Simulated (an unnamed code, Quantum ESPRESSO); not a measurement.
# OsRu in the Bh ordering: electron–phonon coupling with Quantum ESPRESSO, part 3 of 6

Each step names its level of theory.

So far, highest frequency, solved or plainly interpolated (cm⁻¹): step 4 (phonons and couplings with ph.x: Gaussian smearing of 0.2 eV) 257. The relaxed cell has a = 2.708, c = 4.283 Å (conventional setting).

The structure was built from a prototype and need not be the compound's stable phase.

## 5. Ground state with pw.x

Level of this step: DFT PBEsol, scalar-relativistic, plane waves, GBRV ultrasoft pseudopotentials (Quantum ESPRESSO).

ph.x needs a tightly converged ground state on the same k mesh; the cell is that of the step before.

File pw.in:

```
&CONTROL
  calculation = 'scf'
  prefix      = 'x'
  outdir      = './tmp'
  pseudo_dir  = './pseudo'
  tprnfor     = .true.
  tstress     = .true.
/
&SYSTEM
  ibrav       = 0
  nat         = 2
  ntyp        = 2
  ecutwfc     = 35.0
  ecutrho     = 280.0
  occupations = 'smearing'
  smearing    = 'gaussian'
  degauss     = 0.01469973
  nbnd        = 26
/
&ELECTRONS
  conv_thr    = 1.0d-11
  mixing_beta = 0.5
/
ATOMIC_SPECIES
 Os    190.2300  Os.upf
 Ru    101.0700  Ru.upf
CELL_PARAMETERS angstrom
     2.708482055    0.000002905    0.000000000
    -1.354243543    2.345612812    0.000000000
     0.000000000    0.000000000    4.282519396
ATOMIC_POSITIONS crystal
 Os     0.333333333   0.666666667   0.250000000
 Ru     0.666666667   0.333333333   0.750000000
K_POINTS automatic
 8 8 6 0 0 0
```

The run is started by

```bash
OMP_NUM_THREADS=1 mpirun -n 4 pw.x -nk 4 -in pw.in > pw.x.log
```

Output:

```text
[banner, memory and clock lines left out]
Program PWSCF v.7.5

     Message from routine setup:
     using ibrav=0 with symmetry is DISCOURAGED, use correct ibrav instead

     G-vector sticks info

     bravais-lattice index     =            0
     lattice parameter (alat)  =       5.1183  a.u.
     unit-cell volume          =     183.6025 (a.u.)^3
     number of atoms/cell      =            2
     number of atomic types    =            2
     number of electrons       =        32.00
     number of Kohn-Sham states=           26
     kinetic-energy cutoff     =      35.0000  Ry
     charge density cutoff     =     280.0000  Ry
     scf convergence threshold =      1.0E-11
     mixing beta               =       0.5000
     number of iterations used =            8  plain     mixing
     Exchange-correlation= SLA  PW   PSX  PSC
                           (   1   4  10   8   0   0   0)

     celldm(1)=   5.118289  celldm(2)=   0.000000  celldm(3)=   0.000000
     celldm(4)=   0.000000  celldm(5)=   0.000000  celldm(6)=   0.000000

     crystal axes: (cart. coord. in units of alat)
               a(1) = (   1.000000   0.000001   0.000000 )
               a(2) = (  -0.500001   0.866025   0.000000 )
               a(3) = (   0.000000   0.000000   1.581151 )

     reciprocal axes: (cart. coord. in units 2 pi/alat)
               b(1) = (  0.999999  0.577351 -0.000000 )
               b(2) = ( -0.000001  1.154701  0.000000 )
               b(3) = (  0.000000 -0.000000  0.632451 )

     PseudoPot. # 1 for Os read from file:
     ./pseudo/Os.upf
     Pseudo is Ultrasoft + core correction, Zval = 16.0
     Using radial grid of  983 points,  8 beta functions with:
                l(1) =   0
                l(2) =   0
                l(3) =   1
                l(4) =   1
                l(5) =   2
                l(6) =   2
                l(7) =   3
                l(8) =   3
     Q(r) pseudized with  8 coefficients,  rinner =    1.150   1.150   1.150
                                                       1.150   1.150   1.150
                                                       1.150

     PseudoPot. # 2 for Ru read from file:
     ./pseudo/Ru.upf
     Pseudo is Ultrasoft + core correction, Zval = 16.0
     Using radial grid of  967 points,  6 beta functions with:
                l(1) =   0
                l(2) =   0
                l(3) =   1
                l(4) =   1
                l(5) =   2
                l(6) =   2
     Q(r) pseudized with  8 coefficients,  rinner =    1.300   1.300   1.300
                                                       1.300   1.300

     atomic species   valence    mass     pseudopotential
     Os               16.00   190.23000     Os( 1.00)
     Ru               16.00   101.07000     Ru( 1.00)

      6 Sym. Ops. (no inversion) found ( 3 have fractional translation)

   Cartesian axes

     site n.     atom                  positions (alat units)
         1        Os     tau(   1) = (  -0.0000006   0.5773503   0.3952878  )
         2        Ru     tau(   2) = (   0.4999997   0.2886757   1.1858633  )

     number of k points=    48  Gaussian smearing, width (Ry)=  0.0147
                       cart. coord. in units 2pi/alat
        k(    1) = (   0.0000000   0.0000000   0.0000000), wk =   0.0052083
        k(    2) = (   0.0000000   0.0000000   0.1054084), wk =   0.0104167
        k(    3) = (   0.0000000   0.0000000   0.2108169), wk =   0.0104167
        k(    4) = (   0.0000000   0.0000000  -0.3162253), wk =   0.0052083
        k(    5) = (  -0.0000002   0.1443376   0.0000000), wk =   0.0312500
        k(    6) = (  -0.0000002   0.1443376   0.1054084), wk =   0.0625000
        k(    7) = (  -0.0000002   0.1443376   0.2108169), wk =   0.0625000
        k(    8) = (  -0.0000002   0.1443376  -0.3162253), wk =   0.0312500
        k(    9) = (  -0.0000003   0.2886751   0.0000000), wk =   0.0312500
        k(   10) = (  -0.0000003   0.2886751   0.1054084), wk =   0.0625000
        k(   11) = (  -0.0000003   0.2886751   0.2108169), wk =   0.0625000
        k(   12) = (  -0.0000003   0.2886751  -0.3162253), wk =   0.0312500
        k(   13) = (  -0.0000005   0.4330127   0.0000000), wk =   0.0312500
        k(   14) = (  -0.0000005   0.4330127   0.1054084), wk =   0.0625000
        k(   15) = (  -0.0000005   0.4330127   0.2108169), wk =   0.0625000
        k(   16) = (  -0.0000005   0.4330127  -0.3162253), wk =   0.0312500
[...]
k(   41) = (   0.2499995   0.4330130   0.0000000), wk =   0.0312500
        k(   42) = (   0.2499995   0.4330130   0.1054084), wk =   0.0625000
        k(   43) = (   0.2499995   0.4330130   0.2108169), wk =   0.0625000
        k(   44) = (   0.2499995   0.4330130  -0.3162253), wk =   0.0312500
        k(   45) = (   0.2499994   0.5773505   0.0000000), wk =   0.0312500
        k(   46) = (   0.2499994   0.5773505   0.1054084), wk =   0.0625000
        k(   47) = (   0.2499994   0.5773505   0.2108169), wk =   0.0625000
        k(   48) = (   0.2499994   0.5773505  -0.3162253), wk =   0.0312500

     Dense  grid:    14581 G-vectors     FFT dimensions: (  27,  27,  48)

     Smooth grid:     5131 G-vectors     FFT dimensions: (  20,  20,  32)

     Check: negative core charge=   -0.000001

     Initial potential from superposition of free atoms

     starting charge      30.5000, renormalised to      32.0000

     negative rho (up, down):  2.031E-01 0.000E+00
     Starting wfcs are   26 randomized atomic wfcs

     Self-consistent Calculation

     iteration #  1     ecut=    35.00 Ry     beta= 0.50
     Davidson diagonalization with overlap
     ethr =  1.00E-02,  avg # of iterations =  4.7

     negative rho (up, down):  2.045E-01 0.000E+00

     total energy              =    -392.56112394 Ry
     estimated scf accuracy    <       1.17784286 Ry

     iteration #  2     ecut=    35.00 Ry     beta= 0.50
     Davidson diagonalization with overlap
     ethr =  3.68E-03,  avg # of iterations =  2.0

     negative rho (up, down):  2.063E-01 0.000E+00

     total energy              =    -392.59605851 Ry
     estimated scf accuracy    <       0.49731283 Ry

     iteration #  3     ecut=    35.00 Ry     beta= 0.50
     Davidson diagonalization with overlap
     ethr =  1.55E-03,  avg # of iterations =  2.1

     negative rho (up, down):  2.024E-01 0.000E+00

     total energy              =    -392.59391956 Ry
     estimated scf accuracy    <       2.74768613 Ry

     iteration #  4     ecut=    35.00 Ry     beta= 0.50
     Davidson diagonalization with overlap
[...]
Davidson diagonalization with overlap
     ethr =  2.00E-13,  avg # of iterations =  2.0

     negative rho (up, down):  2.016E-01 0.000E+00

     End of self-consistent calculation

          k = 0.0000 0.0000 0.0000 (   627 PWs)   bands (ev):

   -61.2583 -47.7825 -20.7828 -20.1848 -20.1848 -17.7267 -17.3632 -17.3632
    15.4435  18.3887  22.4471  22.4471  22.6637  23.2343  23.2343  23.8094
    23.8094  25.9349  26.8405  26.8405  35.1975  39.2956  41.8486  42.8962
    47.6957  47.6982

          k = 0.0000 0.0000 0.1054 (   657 PWs)   bands (ev):

   -61.2583 -47.7830 -20.7560 -20.1842 -20.1842 -17.7626 -17.3641 -17.3641
    15.7352  18.5025  22.2765  22.2765  22.4888  23.0371  23.0371  24.2541
    24.2541  24.9476  26.8595  26.8595  36.5549  38.7791  41.8324  43.2287
    45.6770  45.6770

          k = 0.0000 0.0000 0.2108 (   645 PWs)   bands (ev):

   -61.2582 -47.7836 -20.7000 -20.1829 -20.1829 -17.8358 -17.3658 -17.3658
    16.4482  18.7625  22.1217  22.1343  22.1343  22.6327  22.6327  23.1721
    25.1329  25.1329  26.7173  26.7173  38.4770  39.3126  40.6065  44.7134
    44.9043  44.9043

          k = 0.0000 0.0000-0.3162 (   640 PWs)   bands (ev):

   -61.2581 -47.7840 -20.6710 -20.1823 -20.1823 -17.8734 -17.3667 -17.3667
    16.9183  18.9118  22.0395  22.1505  22.1780  22.1780  22.3623  22.3623
    25.7996  25.7996  26.3641  26.3641  38.7960  39.1434  42.7739  43.4338
    45.3699  45.3701

          k =-0.0000 0.1443 0.0000 (   637 PWs)   bands (ev):

   -61.2487 -47.7674 -20.7524 -20.3083 -20.2145 -17.7288 -17.4752 -17.3884
    16.0687  18.8397  21.6726  22.9191  22.9692  22.9782  23.3680  23.4433
    23.7103  24.2401  27.0690  29.5545  35.1035  40.4338  42.5000  43.6773
    44.6891  45.4042

          k =-0.0000 0.1443 0.1054 (   639 PWs)   bands (ev):

   -61.2487 -47.7677 -20.7301 -20.3089 -20.2138 -17.7588 -17.4735 -17.3896
[...]
44.5280  45.0384

          k =-0.0000 0.1443 0.2108 (   645 PWs)   bands (ev):

[...]
44.8977  45.4534

          k =-0.0000 0.1443-0.3162 (   646 PWs)   bands (ev):

[...]
44.6170  45.4448

          k =-0.0000 0.2887 0.0000 (   642 PWs)   bands (ev):

[...]
44.5402  44.6485

          k =-0.0000 0.2887 0.1054 (   637 PWs)   bands (ev):

[...]
43.4338  45.5921

          k =-0.0000 0.2887 0.2108 (   638 PWs)   bands (ev):

[...]
43.8739  44.7792

          k =-0.0000 0.2887-0.3162 (   650 PWs)   bands (ev):

[...]
45.4459  45.6465

          k =-0.0000 0.4330 0.0000 (   646 PWs)   bands (ev):

[...]
42.2261  44.6712

          k =-0.0000 0.4330 0.1054 (   644 PWs)   bands (ev):

[...]
42.1213  45.0806

          k =-0.0000 0.4330 0.2108 (   641 PWs)   bands (ev):

[...]
42.7184  45.1154

          k =-0.0000 0.4330-0.3162 (   636 PWs)   bands (ev):

[...]
k = 0.0000-0.5774 0.0000 (   656 PWs)   bands (ev):

[...]
k = 0.0000-0.5774 0.1054 (   648 PWs)   bands (ev):

[...]
k = 0.0000-0.5774 0.2108 (   648 PWs)   bands (ev):

[...]
k = 0.0000-0.5774-0.3162 (   632 PWs)   bands (ev):

[...]
k = 0.1250 0.2165 0.0000 (   635 PWs)   bands (ev):

[...]
k = 0.1250 0.2165 0.1054 (   636 PWs)   bands (ev):

[...]
k = 0.1250 0.2165 0.2108 (   634 PWs)   bands (ev):

[...]
k = 0.1250 0.2165-0.3162 (   638 PWs)   bands (ev):

[...]
k = 0.1250 0.3608 0.0000 (   638 PWs)   bands (ev):

[...]
k = 0.1250 0.3608 0.1054 (   640 PWs)   bands (ev):

[...]
k = 0.1250 0.3608 0.2108 (   642 PWs)   bands (ev):

[...]
k = 0.1250 0.3608-0.3162 (   642 PWs)   bands (ev):

[...]
k = 0.1250 0.5052 0.0000 (   642 PWs)   bands (ev):

[...]
k = 0.1250 0.5052 0.1054 (   644 PWs)   bands (ev):

[...]
k = 0.1250 0.5052 0.2108 (   643 PWs)   bands (ev):

[...]
k = 0.1250 0.5052-0.3162 (   642 PWs)   bands (ev):

[...]
k = 0.1250-0.5052 0.0000 (   642 PWs)   bands (ev):

[...]
k = 0.1250-0.5052 0.1054 (   644 PWs)   bands (ev):

[...]
k = 0.1250-0.5052 0.2108 (   643 PWs)   bands (ev):

[...]
k = 0.1250-0.5052-0.3162 (   642 PWs)   bands (ev):

[...]
k = 0.1250-0.3608 0.0000 (   638 PWs)   bands (ev):

[...]
k = 0.1250-0.3608 0.1054 (   640 PWs)   bands (ev):

[...]
k = 0.1250-0.3608 0.2108 (   642 PWs)   bands (ev):

[...]
k = 0.1250-0.3608-0.3162 (   642 PWs)   bands (ev):

[...]
k = 0.2500 0.4330 0.0000 (   653 PWs)   bands (ev):

[...]
42.0826  43.4953

          k = 0.2500 0.4330 0.1054 (   643 PWs)   bands (ev):

[...]
41.4170  44.3584

          k = 0.2500 0.4330 0.2108 (   638 PWs)   bands (ev):

[...]
41.6674  44.4520

          k = 0.2500 0.4330-0.3162 (   644 PWs)   bands (ev):

[...]
42.8901  43.1907

          k = 0.2500 0.5774 0.0000 (   659 PWs)   bands (ev):

[...]
40.9520  42.4533

          k = 0.2500 0.5774 0.1054 (   647 PWs)   bands (ev):

[...]
19.2211  20.0863  20.3001  20.9705  21.9751  22.6110  23.9332  26.3231
    26.4511  27.1027  31.1127  32.0595  34.3356  37.2879  38.2366  40.6300
    42.1780  42.3914

          k = 0.2500 0.5774 0.2108 (   641 PWs)   bands (ev):

   -61.1857 -47.6669 -20.8715 -20.6459 -20.5765 -17.9472 -17.7613 -17.7098
    19.3285  20.1416  20.5463  20.7064  21.9548  22.6753  23.9777  24.9858
    26.5720  27.2008  31.7721  32.6717  35.2208  36.3144  37.2246  39.5169
    43.2935  43.9324

          k = 0.2500 0.5774-0.3162 (   640 PWs)   bands (ev):

   -61.1857 -47.6669 -20.8771 -20.6467 -20.5864 -17.9413 -17.7570 -17.6987
    19.5638  19.6619  20.8033  20.9763  22.1033  22.3496  24.1548  24.2389
    26.7201  27.1182  32.3869  33.0122  34.4830  36.5975  37.8091  38.2047
    44.0662  44.3400

     the Fermi energy is    25.2392 ev

!    total energy              =    -392.82008565 Ry
     estimated scf accuracy    <          8.5E-13 Ry
     smearing contrib. (-TS)   =      -0.00193935 Ry
     internal energy E=F+TS    =    -392.81814630 Ry

     The total energy is F=E-TS. E is the sum of the following terms:
     one-electron contribution =     -51.63323520 Ry
     hartree contribution      =      49.64733783 Ry
     xc contribution           =     -63.08266165 Ry
     ewald contribution        =    -327.74958728 Ry

     convergence has been achieved in  12 iterations

     negative rho (up, down):  2.016E-01 0.000E+00

     Forces acting on atoms (cartesian axes, Ry/au):

     atom    1 type  1   force =     0.00000000   -0.00000000    0.00000000
     atom    2 type  2   force =     0.00000000    0.00000000    0.00000000

     Total force =     0.000000     Total SCF correction =     0.000000

     Computing stress (Cartesian axis) and pressure

     negative rho (up, down):  2.016E-01 0.000E+00
          total   stress  (Ry/bohr**3)                   (kbar)     P=      -16.36
  -0.00015658   0.00000000   0.00000000          -23.03        0.00        0.00
   0.00000000  -0.00015658   0.00000000            0.00      -23.03        0.00
   0.00000000   0.00000000  -0.00002041            0.00        0.00       -3.00

     XML data file, charge density, pseudopotentials, collected wavefunctions
```

Numbers from this step:

* pressure: -1.635 GPa

With these potentials, mesh and smearing the cell is at -1.6 GPa; at this low cutoff most of that is Pulay stress.

(Part 3 of 6 ends here.)

[Logs are printed without paths, hosts, clocks, repeated set-up lines and the standing remarks that a program may print on its own settings, such as how far it seeks lower states.]

[Hosts, paths, dates, database ids (printed as entryN), source tags and the programs' standing remarks are cut or masked in the printed files.]
